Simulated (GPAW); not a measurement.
# MgNi3C (Pm-3m): the Ni K absorption edge, part 2 of 3

Aim: the near-edge shape at the Ni K edge of MgNi3C (Pm-3m), and what the core hole does to it.

GPAW 26.7.0; X-ray absorption from dipole matrix elements to empty bands, plane-wave PAW LDA.

So far. Step 2 (Ground state of the crystal): The mesh shows no gap, so the system is treated as a metal and the core electron is put at the Fermi level (neutral cell). Step 3 (Spectrum without a core hole, Ni atom 1): Main maxima below 30 eV (height): 0.8 eV (0.41), 3.9 eV (0.68), 8.0 eV (1.29), 17.0 eV (1.64), 20.9 eV (1.83) and 25.4 eV (1.62). A K edge sees empty p states, which here mix into the lowest empty bands, so that weight starts at the zero.

## (5) Spectrum with XCH, Ni atom 1

The holes are 5.4 Å apart. In GPAW the data set carries the hole's charge, so charge=0 means a charged cell and charge=-1 a neutral one. The excited electron is kept in the cell, where it fills the lowest empty states and screens the hole. After the field has converged, empty bands are computed with the density fixed and the dipole matrix elements are summed.

Contents of xas.py:

```python
import numpy as np
from ase import Atoms
from ase.parallel import parprint, paropen
from gpaw import GPAW, PW, FermiDirac, Mixer, MixerDif, setup_paths
from gpaw.test import gen
setup_paths.insert(0, '.')
gen('Ni', name='fch1s', xcname='LDA', corehole=(1, 0, 1), write_xml=True)
from gpaw.mpi import world
world.barrier()

atoms = Atoms('Ni6Mg2C2',
    cell=[[3.8089, 0, 3.8089],
     [0, 3.8089, 3.8089],
     [-3.8089, 0, 3.8089]],
    scaled_positions=[[0, 0.5, 0.5],
     [0.5, 0.5, 0],
     [0.5, 0, 0],
     [0, 0, 0.5],
     [0, 0.5, 0],
     [0.5, 0.5, 0.5],
     [0, 0, 0],
     [0.5, 0, 0.5],
     [0.25, 0.5, 0.75],
     [0.75, 0.5, 0.25]],
    magmoms=[2.0, 2.0, 2.0, 2.0, 2.0, 2.0, 0.0, 0.0, 0.0, 0.0],
    pbc=True)
atoms.calc = calc = GPAW(legacy_gpaw=True, mode=PW(430, force_complex_dtype=True), xc='LDA', setups={0: 'fch1s'},
    kpts={'size': (6, 6, 6), 'gamma': True}, occupations=FermiDirac(0.1),
    charge=-1, mixer=MixerDif(0.05, 8, 50), maxiter=150,
    convergence={'density': 0.0001, 'eigenstates': 1e-6}, txt='scf.txt')
energy = atoms.get_potential_energy() + calc.get_reference_energy()
ef = calc.get_fermi_level()
out = dict(energy=energy, fermi=ef, forces=atoms.get_forces().tolist(), magmoms=atoms.get_magnetic_moments().tolist())
parprint(f'all-electron energy {energy:.4f} eV, Fermi level {ef:.4f} eV')
ev = np.array([[calc.get_eigenvalues(k, s) for k in range(len(calc.get_ibz_k_points()))] for s in range(calc.get_number_of_spins())])
out['homo'], out['lumo'], out['counts'] = ev[ev < ef].max(), ev[ev > ef].min(), sorted(set((ev < ef).sum((0, 2)).tolist()))
out['filled'] = (ev[:, 0] < ef).sum(1).tolist()

from ase.units import Ha
from gpaw.xas import dipole_matrix_elements
nb = int(calc.get_number_of_electrons() / 2) + 99
top, nb = nb, nb + 8 + nb // 12
nscf = calc.fixed_density(kpts={'size': (6, 6, 6), 'gamma': True}, nbands=nb,
    convergence={'bands': top, 'eigenstates': 5e-3}, maxiter=60, txt='nscf.txt')
cell = atoms.cell.array
ops = [cell.T @ U.T @ np.linalg.inv(cell.T) for U in nscf.wfs.kd.symmetry.op_scc]
E = np.arange(-6, 34, 0.1)
fwhm = np.interp(E, [4, 25], [1.44, 3.5])
Y, X, zero, highest = 0, 0, 1e9, 1e9
for spin in range(nscf.get_number_of_spins()):
    wfs = nscf.wfs
    mine = wfs.bd.get_slice()  # this rank's bands
    A = dipole_matrix_elements(wfs.setups[0])
    eps = np.zeros((wfs.kd.nibzkpts, nb))
    d = np.zeros((3, A.shape[1], wfs.kd.nibzkpts, nb), complex)
    for kpt in wfs.kpt_u:
        if kpt.s == spin and 0 in kpt.P_ani:
            eps[kpt.k, mine] = kpt.eps_n * Ha
            d[:, :, kpt.k, mine] = (kpt.weight * wfs.nspins / 2) ** 0.5 * np.inner(A, kpt.P_ani[0])
    world.sum(eps)
    world.sum(d)
    T = np.einsum('amkn,bmkn->abkn', d, d.conj()).real
    T = sum(np.einsum('ai,ijkn,bj->abkn', R, T, R) for R in ops) / len(ops)
    empty = eps > ef
    zero, highest = min(zero, eps[empty].min()), min(highest, eps[:, top - 1].min())
    lines = [(eps, T, empty)] if spin == 0 else lines + [(eps, T, empty)]
for eps, T, empty in lines:
    f = np.einsum('aakn->akn', T).reshape(3, -1)
    x = eps.ravel() - zero
    w = np.interp(x, E, fwhm) / 2.35482
    g = np.exp(-0.5 * ((E[:, None] - x) / w) ** 2) / (w * (2 * np.pi) ** 0.5)
    Y = Y + (f * empty.ravel()) @ g.T
    X = X + (f * ~empty.ravel()) @ g.T
out.update(E=E.round(2).tolist(), xas=Y.tolist(), xes=X.tolist(), zero=zero, valid=highest - zero, nk=len(eps), nb=nb)
for i in range(0, len(E), 10):
    parprint(f'{E[i]:7.2f}', *(f'{v:10.3e}' for v in Y[:, i]))
import json
with paropen('out.json', 'w') as f:
    json.dump(out, f)
```

Launch:

```bash
$ OMP_NUM_THREADS=1 mpirun -n 4 gpaw python xas.py
```

Numbers of over 12 decimals in the logs are rounded to 6 here.

The log of the run:

```text
Input parameters:
  charge: -1
  convergence: {density: 0.0001,
                eigenstates: 1e-06}
  kpts: {gamma: True,
         size: (6, 6, 6)}
  maxiter: 150
  mixer: {backend: pulay,
          beta: 0.05,
          method: difference,
          nmaxold: 8,
          weight: 50}
  mode: {ecut: 430.0,
         force_complex_dtype: True,
         name: pw}
  occupations: {fixmagmom: False,
                name: fermi-dirac,
                width: 0.1}
  setups: {0: fch1s}

Initialize ...

[... PAW data sets ...]

Reference energy: -252339.252681  # eV

Spin-polarized calculation.
Initial magnetic moment: 12.000000

[... convergence settings ...]
Symmetries present (total): 8
  [... symmetry matrices ...]

216 k-points: 6 x 6 x 6 Monkhorst-Pack grid + [1/12,1/12,1/12]
46 k-points in the irreducible part of the Brillouin zone
       k-points in crystal coordinates                weights
   0:     0.00000000    0.00000000    0.00000000          1/216
   1:     0.16666667   -0.16666667   -0.16666667          2/216
   2:     0.16666667    0.00000000   -0.16666667          4/216
   3:     0.16666667    0.00000000    0.00000000          4/216
   4:     0.16666667    0.16666667   -0.16666667          2/216
   5:     0.16666667    0.16666667    0.00000000          4/216
   6:     0.16666667    0.16666667    0.16666667          2/216
   7:     0.33333333   -0.33333333   -0.33333333          2/216
   8:     0.33333333   -0.33333333    0.16666667          4/216
   9:     0.33333333   -0.16666667   -0.33333333          4/216
          ...
  45:     0.50000000    0.50000000    0.50000000          1/216

Wave functions: Plane wave expansion
  Cutoff energy: 430.000 eV
  Number of coefficients (min, max): 2214, 2253
  Pulay-stress correction: 0.000000 eV/Ang^3 (de/decut=0.000000)
  Using FFTW library
  Wavefunction extrapolation:
    Improved wavefunction reuse through dual PAW basis

Occupation numbers: Fermi-Dirac:
  width: 0.1000  # eV

Eigensolver
   Davidson(niter=2)

Densities:
  Coarse grid: 27*27*27 grid
  Fine grid: 54*54*54 grid
  Total Charge: 0.000000

Density mixing:
  Method: difference
  Backend: pulay
  Linear mixing parameter: 0.05
  old densities: 8
  Width of damping distribution: 1.1
  Damping of long wavelength oscillations: 50

[... Hamiltonian set-up ...]
Number of atoms: 10
Number of atomic orbitals: 96
Number of bands in calculation: 87
Number of valence electrons: 125
Bands to converge: occupied

... initialized

Initializing position-dependent things.

Density initialized from atomic densities
Creating initial wave functions:
  87 bands from LCAO basis set

         C   Ni   C

         Ni       Ni
            Mg

             Ni
       Ni       Ni

            Mg

Atomic positions and initial magnetic moments

Positions:
   0 Ni    -1.904450    1.904450    3.808900    ( 0.0000,  0.0000,  2.0000)
   1 Ni     1.904450    1.904450    3.808900    ( 0.0000,  0.0000,  2.0000)
   2 Ni     1.904450    0.000000    1.904450    ( 0.0000,  0.0000,  2.0000)
   3 Ni    -1.904450    0.000000    1.904450    ( 0.0000,  0.0000,  2.0000)
   4 Ni     0.000000    1.904450    1.904450    ( 0.0000,  0.0000,  2.0000)
   5 Ni     0.000000    1.904450    5.713350    ( 0.0000,  0.0000,  2.0000)
   6 Mg     0.000000    0.000000    0.000000    ( 0.0000,  0.0000,  0.0000)
   7 Mg     0.000000    0.000000    3.808900    ( 0.0000,  0.0000,  0.0000)
   8 C     -1.904450    1.904450    5.713350    ( 0.0000,  0.0000,  0.0000)
   9 C      1.904450    1.904450    5.713350    ( 0.0000,  0.0000,  0.0000)

Unit cell:
           periodic     x           y           z      points  spacing
  1. axis:    yes    3.808900    0.000000    3.808900    27     0.1629
  2. axis:    yes    0.000000    3.808900    3.808900    27     0.1411
  3. axis:    yes   -3.808900    0.000000    3.808900    27     0.1629

  Lengths:   5.386598   5.386598   5.386598
[...]
iter:  12  -120.579754   -3.84  -2.89    +0.0038
iter:  13  -120.586271c  -4.40  -3.21    -0.0003
iter:  14  -120.583254c  -5.60  -3.45    -0.0063
iter:  15  -120.578295c  -4.57  -3.56    -0.0086
iter:  16  -120.578403c  -6.40c -4.05c   -0.0090

Converged after 16 iterations.

Dipole moment: (0.000000, -0.000000, -0.000000) |e|*Ang

Total magnetic moment: (0.000000, 0.000000, -0.008988)
Local magnetic moments:
   0 Ni ( 0.000000,  0.000000, -0.008750)
   1 Ni ( 0.000000,  0.000000,  0.000391)
   2 Ni ( 0.000000,  0.000000, -0.000067)
   3 Ni ( 0.000000,  0.000000, -0.000067)
   4 Ni ( 0.000000,  0.000000, -0.000067)
   5 Ni ( 0.000000,  0.000000, -0.000067)
   6 Mg ( 0.000000,  0.000000,  0.000112)
   7 Mg ( 0.000000,  0.000000,  0.000112)
   8 C  ( 0.000000,  0.000000,  0.000198)
   9 C  ( 0.000000,  0.000000,  0.000198)

Energy contributions relative to reference atoms: (reference = -252339.252681)

Kinetic:       +101.115620
Potential:      -84.319786
External:        +0.000000
XC:            -137.135374
Entropy (-ST):   -0.176055
Local:           -0.150836
SIC:             +0.000000
--------------------------
Free energy:   -120.666430
Extrapolated:  -120.578403

Spin contamination: 0.006734 electrons
Showing only first 2 kpts
                      Up                     Down
 Kpt  Band  Eigenvalues  Occupancy  Eigenvalues  Occupancy
  0    60      6.81330    0.99966      6.81293    0.99966
  0    61      6.87019    0.99939      6.87009    0.99939
  0    62      6.87019    0.99939      6.87009    0.99939
  0    63      7.03047    0.99699      7.03018    0.99700

  1    60      6.80582    0.99968      6.80570    0.99968
  1    61      7.20221    0.98346      7.20100    0.98365
  1    62      7.29952    0.95739      7.29748    0.95821
  1    63      7.97943    0.02443      7.97057    0.02664

Fermi level: 7.61072

No gap
No difference between direct/indirect transitions

Forces in eV/Ang:
  0 Ni    0.00000    0.00000   -0.00000
  1 Ni    0.00000    0.00000   -0.00000
  2 Ni   -0.00000    0.00000    0.00000
  3 Ni    0.00000    0.00000    0.00000
  4 Ni   -0.00000    0.00000    0.00000
  5 Ni    0.00000    0.00000   -0.00000
  6 Mg    0.00000    0.00000    0.00000
  7 Mg    0.00000    0.00000   -0.00000
  8 C    -0.00000    0.00000    0.64622
  9 C    -0.00000    0.00000   -0.64622
Scalar-relativistic atomic LDA calculation for Ni (Nickel, Z=28)
Core hole in 1s state (1s occupation: 1.0)
600 radial gridpoints.
|------------------------------------------------|
|------------------------------------------------|
[... the atom generator's iteration count ...]

Energy contributions:
-------------------------
Kinetic:    +1223.879998
XC:           -53.069850
Potential:  -2381.487479
-------------------------
Total:      -1210.677332

state      eigenvalue         ekin         rmax
-----------------------------------------------
1s^1.0 :  -313.251645   396.006150        0.035
2s^2.0 :   -38.906168    76.597504        0.200
2p^6.0 :   -34.441347    76.049442        0.159
3s^2.0 :    -4.869961    17.150216        0.620
3p^6.0 :    -3.433483    15.489639        0.618
3d^8.0 :    -0.952222    10.900287        0.583
4s^2.0 :    -0.570148     1.970813        1.987
4p^0.0 :    -0.336120     1.272665        2.418
-----------------------------------------------
(units: Bohr and Hartree)

Generating PAW setup
Kinetic energy of the core from tauc = 1048.795935
Cutoffs:
rc(s)=2.200
rc(p)=2.280
rc(d)=2.150
rc(vbar)=2.220
rc(comp)=2.180
rc(nct)=2.280

Kinetic energy of the core states: 1039.798244
Charge: 1.0
Core electrons: 11.0
Valence electrons: 16.0
Pseudo-core charge: 0.029719
Shape function alpha=2.104
Pseudo-electron charge 3.652668
state    eigenvalue         norm
--------------------------------
4s(2) :    -0.570148     1.118509
*s    :     0.429852
3p(6) :    -3.433483     0.035119
4p(0) :    -0.336120     1.018635
3d(8) :    -0.952222     0.146902
*d    :     0.047778
--------------------------------

Diagonalizing with gridspacing h=0.050

state   all-electron     PAW
-------------------------------
4s:      -0.570148    -0.570533
3p:      -3.433483    -3.434132
3d:      -0.952222    -0.952912
*f:                   -0.019534
-------------------------------
all-electron energy -252459.8311 eV, Fermi level 7.6107 eV
  -6.00  1.999e-29  1.999e-29  2.229e-29
  -5.00  5.418e-23  5.418e-23  6.459e-23
  -4.00  1.041e-17  1.041e-17  1.315e-17
  -3.00  1.436e-13  1.436e-13  1.903e-13
  -2.00  1.458e-10  1.458e-10  2.016e-10
  -1.00  1.151e-08  1.151e-08  1.691e-08
  -0.00  8.213e-08  8.213e-08  1.345e-07
[...]
31.00  2.233e-07  2.233e-07  3.564e-07
  32.00  2.372e-07  2.372e-07  3.591e-07
  33.00  2.547e-07  2.547e-07  3.329e-07
```

It took 5.3 min on 4 MPI ranks of Intel Xeon 6975P-C (Granite Rapids), shared host; peak memory 0.8 GiB.

The Ni K spectrum, Ni atom 1, excited-electron core hole (neutral cell) (energy from the lowest empty level; intensity scaled to a mean of 1 over the first 20 eV):

| E (eV) | intensity |
| --- | --- |
| -2.00 | 0.00 |
| -1.25 | 0.02 |
| -0.50 | 0.15 |
| 0.25 | 0.37 |
| 1.00 | 0.37 |
| 1.75 | 0.35 |
| 2.50 | 0.43 |
| 3.25 | 0.59 |
| 4.00 | 0.68 |
| 4.75 | 0.68 |
| 5.50 | 0.79 |
| 6.25 | 0.94 |
| 7.00 | 1.18 |
| 7.75 | 1.27 |
| 8.50 | 1.03 |
| 9.25 | 0.83 |
| 10.00 | 0.81 |
| 10.75 | 0.83 |
| 11.50 | 0.87 |
| 12.25 | 0.89 |
| 13.00 | 0.94 |
| 13.75 | 1.06 |
| 14.50 | 1.26 |
| 15.25 | 1.45 |
| 16.00 | 1.57 |
| 16.75 | 1.61 |
| 17.50 | 1.55 |
| 18.25 | 1.49 |
| 19.00 | 1.52 |
| 19.75 | 1.63 |
| 20.50 | 1.69 |
| 21.25 | 1.63 |
| 22.00 | 1.51 |
| 22.75 | 1.43 |
| 23.50 | 1.40 |
| 24.25 | 1.40 |
| 25.00 | 1.40 |
| 25.75 | 1.37 |
| 26.50 | 1.29 |
| 27.25 | 1.19 |
| 28.00 | 1.06 |
| 28.75 | 0.95 |
| 29.50 | 0.87 |
| 30.25 | 0.84 |
| 31.00 | 0.85 |
| 31.75 | 0.87 |

Main maxima below 30 eV (height): 0.6 eV (0.40), 7.5 eV (1.28), 16.6 eV (1.61) and 20.5 eV (1.69). 

The total-energy difference is 8311.85 eV.

## (6) Spectrum with FCH, Ni atom 1

The holes are 5.4 Å apart. In GPAW the data set carries the hole's charge, so charge=0 means a charged cell and charge=-1 a neutral one. The excited electron is left out and a uniform background balances the charge. After the field has converged, empty bands are computed with the density fixed and the dipole matrix elements are summed.

Changed against the first core-hole run: core hole to FCH.

Changes to xas.py since step 5:

```diff
@@ -28,3 +28,3 @@
     kpts={'size': (6, 6, 6), 'gamma': True}, occupations=FermiDirac(0.1),
-    charge=-1, mixer=MixerDif(0.05, 8, 50), maxiter=150,
+    charge=0, mixer=MixerDif(0.05, 8, 50), maxiter=150,
     convergence={'density': 0.0001, 'eigenstates': 1e-6}, txt='scf.txt')
```

The log of the run:

```text
Input parameters:
  convergence: {density: 0.0001,
                eigenstates: 1e-06}
  kpts: {gamma: True,
         size: (6, 6, 6)}
  maxiter: 150
  mixer: {backend: pulay,
          beta: 0.05,
          method: difference,
          nmaxold: 8,
          weight: 50}
  mode: {ecut: 430.0,
         force_complex_dtype: True,
         name: pw}
  occupations: {fixmagmom: False,
                name: fermi-dirac,
[...]
4s:      -0.570148    -0.570533
3p:      -3.433483    -3.434132
3d:      -0.952222    -0.952912
*f:                   -0.019534
-------------------------------
all-electron energy -252467.2381 eV, Fermi level 7.2676 eV
  -6.00  5.648e-30  5.648e-30  2.495e-29
  -5.00  1.677e-23  1.677e-23  6.642e-23
  -4.00  3.636e-18  3.636e-18  1.270e-17
  -3.00  5.866e-14  5.866e-14  1.783e-13
[...]
32.00  2.310e-07  2.310e-07  3.593e-07
  33.00  2.475e-07  2.475e-07  3.438e-07
[key lines of the parts left out:]
Converged after 18 iterations.
Dipole moment: (-0.000000, -0.000000, -0.000000) |e|*Ang
Free energy:   -128.099384
Fermi level: 7.26759
```

The job ended after 5.4 min (4 MPI ranks; peak memory 0.8 GiB; 22 min of CPU time).

| E (eV) | first run | this run |
| --- | --- | --- |
| -2.0 | 0.00 | 0.00 |
| -1.0 | 0.04 | 0.03 |
| 0.0 | 0.31 | 0.31 |
| 1.0 | 0.37 | 0.41 |
| 2.0 | 0.37 | 0.36 |
| 3.0 | 0.53 | 0.49 |
| 4.0 | 0.68 | 0.68 |
| 5.0 | 0.71 | 0.67 |
| 6.0 | 0.88 | 0.84 |
| 7.0 | 1.18 | 1.08 |
| 8.0 | 1.21 | 1.30 |
| 9.0 | 0.87 | 1.01 |
| 10.0 | 0.81 | 0.83 |
| 11.0 | 0.85 | 0.85 |
| 12.0 | 0.88 | 0.89 |
| 13.0 | 0.94 | 0.93 |
| 14.0 | 1.12 | 1.06 |
| 15.0 | 1.39 | 1.33 |
| 16.0 | 1.57 | 1.56 |
| 17.0 | 1.59 | 1.64 |
| 18.0 | 1.50 | 1.56 |
| 19.0 | 1.52 | 1.52 |
| 20.0 | 1.66 | 1.64 |
| 21.0 | 1.66 | 1.72 |
| 22.0 | 1.51 | 1.60 |
| 23.0 | 1.41 | 1.46 |
| 24.0 | 1.40 | 1.43 |
| 25.0 | 1.40 | 1.44 |
| 26.0 | 1.35 | 1.42 |
| 27.0 | 1.23 | 1.32 |
| 28.0 | 1.06 | 1.16 |
| 29.0 | 0.92 | 0.99 |
| 30.0 | 0.84 | 0.88 |
| 31.0 | 0.85 | 0.86 |
| 32.0 | 0.88 | 0.88 |

Against the first run the r.m.s. difference is 5 %. The highest intensity below 24 eV goes from 20.5 eV (1.69) to 20.9 eV (1.72).

The photon energy of the zero moves by -0.10 eV.

## (7) Reference energy of the cell

The cell changes for the next run, so it gets a reference energy of its own.

Contents of scf.py:

```python
import numpy as np
from ase import Atoms
from ase.parallel import parprint, paropen
from gpaw import GPAW, PW, FermiDirac, Mixer, MixerDif, setup_paths
from gpaw.test import gen
setup_paths.insert(0, '.')
gen('Ni', name='nch1s', xcname='LDA', corehole=(1, 0, 0), write_xml=True)
from gpaw.mpi import world
world.barrier()

atoms = Atoms('Ni3MgC',
    cell=[[3.8089, 0, 0],
     [0, 3.8089, 0],
     [0, 0, 3.8089]],
    scaled_positions=[[0.5, 0.5, 0],
     [0.5, 0, 0.5],
     [0, 0.5, 0.5],
     [0, 0, 0],
     [0.5, 0.5, 0.5]],
    magmoms=[2.0, 2.0, 2.0, 0.0, 0.0],
    pbc=True)
atoms.calc = calc = GPAW(legacy_gpaw=True, mode=PW(430, force_complex_dtype=True), xc='LDA', setups={0: 'nch1s'},
    kpts={'size': (6, 6, 6), 'gamma': True}, occupations=FermiDirac(0.1),
    charge=0, mixer=MixerDif(0.05, 8, 50), maxiter=150,
    convergence={'density': 0.0001, 'eigenstates': 1e-6}, txt='scf.txt')
energy = atoms.get_potential_energy() + calc.get_reference_energy()
ef = calc.get_fermi_level()
out = dict(energy=energy, fermi=ef, forces=atoms.get_forces().tolist(), magmoms=atoms.get_magnetic_moments().tolist())
parprint(f'all-electron energy {energy:.4f} eV, Fermi level {ef:.4f} eV')
ev = np.array([[calc.get_eigenvalues(k, s) for k in range(len(calc.get_ibz_k_points()))] for s in range(calc.get_number_of_spins())])
out['homo'], out['lumo'], out['counts'] = ev[ev < ef].max(), ev[ev > ef].min(), sorted(set((ev < ef).sum((0, 2)).tolist()))
out['filled'] = (ev[:, 0] < ef).sum(1).tolist()
import json
with paropen('out.json', 'w') as f:
    json.dump(out, f)
```

Launch:

```bash
$ OMP_NUM_THREADS=1 mpirun -n 4 gpaw python scf.py
```

The log of the run:

```text
Input parameters:
  convergence: {density: 0.0001,
                eigenstates: 1e-06}
  kpts: {gamma: True,
         size: (6, 6, 6)}
  maxiter: 150
  mixer: {backend: pulay,
          beta: 0.05,
          method: difference,
          nmaxold: 8,
          weight: 50}
  mode: {ecut: 430.0,
         force_complex_dtype: True,
         name: pw}
  occupations: {fixmagmom: False,
                name: fermi-dirac,
[...]
*s    :     0.784720
3p(6) :    -2.618967     0.052480
4p(0) :    -0.049170     1.003908
3d(8) :    -0.335915     0.225674
*d    :     0.664085
--------------------------------

Diagonalizing with gridspacing h=0.050

state   all-electron     PAW
-------------------------------
4s:      -0.215280    -0.215531
3p:      -2.618967    -2.619713
3d:      -0.335915    -0.336667
*f:                    0.071842
-------------------------------
all-electron energy -130385.8478 eV, Fermi level 7.4863 eV
[key lines of the parts left out:]
Converged after 12 iterations.
Dipole moment: (-0.000000, -0.000000, -0.000000) |e|*Ang
Free energy:    -38.090100
Fermi level: 7.48626
```

Run time: 19 s. Hardware: 4 MPI ranks; peak memory 0.27 GiB.

[end of part 2 of 3]

[Banner, clock and machine lines of the logs are left out without a mark of their own.]

[Logs are printed without paths, hosts, clocks, repeated set-up lines and the standing remarks that a program may print on its own settings, such as how far it seeks lower states.]

[Hosts, paths, dates, database ids (printed as entryN), source tags and the programs' standing remarks are cut or masked in the printed files.]

[Lists of maxima count a maximum above −3 eV only where it reaches 4 % of the highest in the window and stands out from its surroundings by 2 % of it (1.5 % where it reaches 55 %); shoulders and weaker maxima are passed over, and of the rest the first, up to two pre-edge ones and the few strongest are named.]
